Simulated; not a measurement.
## Random alloy of the zinc-blende InAs-InSb line, x = 0.125 (64 atoms): geometry optimisation

The cell holds 64 atoms: 32 In, 28 As and 4 Sb. Its edges and angles: a = 12.508 Å, b = 12.556 Å, c = 12.574 Å, α = 90.1°, β = 89.7°, γ = 89.6°. It derives from InAs (zinc-blende InAs-InSb) and InSb, repeated 2×2×2. zinc-blende InAs-InSb: 64 atoms, 4 of 32 As sites given to Sb at random, cell and internal coordinates interpolated linearly between the end members (Vegard's rule), displaced by a Gaussian of 0.02 Å. Lattice constants are starting values near those of PBE; then relaxed.

* method: Kohn-Sham DFT, PBE, PAW (set soft_2), plane waves (and 2 further levels or steps)
* program: unnamed code
* settings of one run: cutoff 420 eV, 1×1×1 k-mesh, Fermi-Dirac occupations, smearing width 0.025 eV, threads 4, repeats 1×1×1, PAW set soft 2
* cost: 6 runs, 16 min in all on 4 threads of Arm Neoverse V2, shared host (the runs of this entry)
* notes: One k-point samples the zone, so gaps and level spacings can miss the band edges. 3 levels are partly filled by over 2 % (at Γ alone), and the list of levels jumps by 0.77 eV between +0.80 and +1.57 eV: the Fermi level sits among few, sparse states, as at a band edge, among defect levels or in a metal whose levels bunch into shells on a coarse mesh. The host structure and its lattice constant were typed by rule, without a check against the phase diagram. Only the Γ point is sampled in the main run, in a cell whose shortest periodic width is 12 Å, which is coarse for a cell with partly filled levels. Spin–orbit coupling is left out, which matters for the levels of the heavy elements.
* energy change in the relaxation: -22.09 meV/atom
* r.m.s. displacement: 0.083 Å
* largest displacement: 0.197 Å
* free energy per atom: -5328.9231 eV/atom
* density: 5.263 g/cm³
* pressure: 0.003837 GPa
* r.m.s. force component: 0.00781 eV/Å
* wall time of the 6 DFT runs: 16 min

Relaxation lowers the energy by 22.1 meV/atom and moves atoms by 0.083 Å r.m.s.; the r.m.s. force component goes from 0.35 to 0.0078 eV/Å. Displacements are taken in the final cell, so they leave out its strain. By the final cutoffs no bond was broken or made. The cell grew by 1.3 % in volume.

[Hosts, paths, dates, database ids (printed as entryN), source tags and the programs' standing remarks are cut or masked in the printed files.]
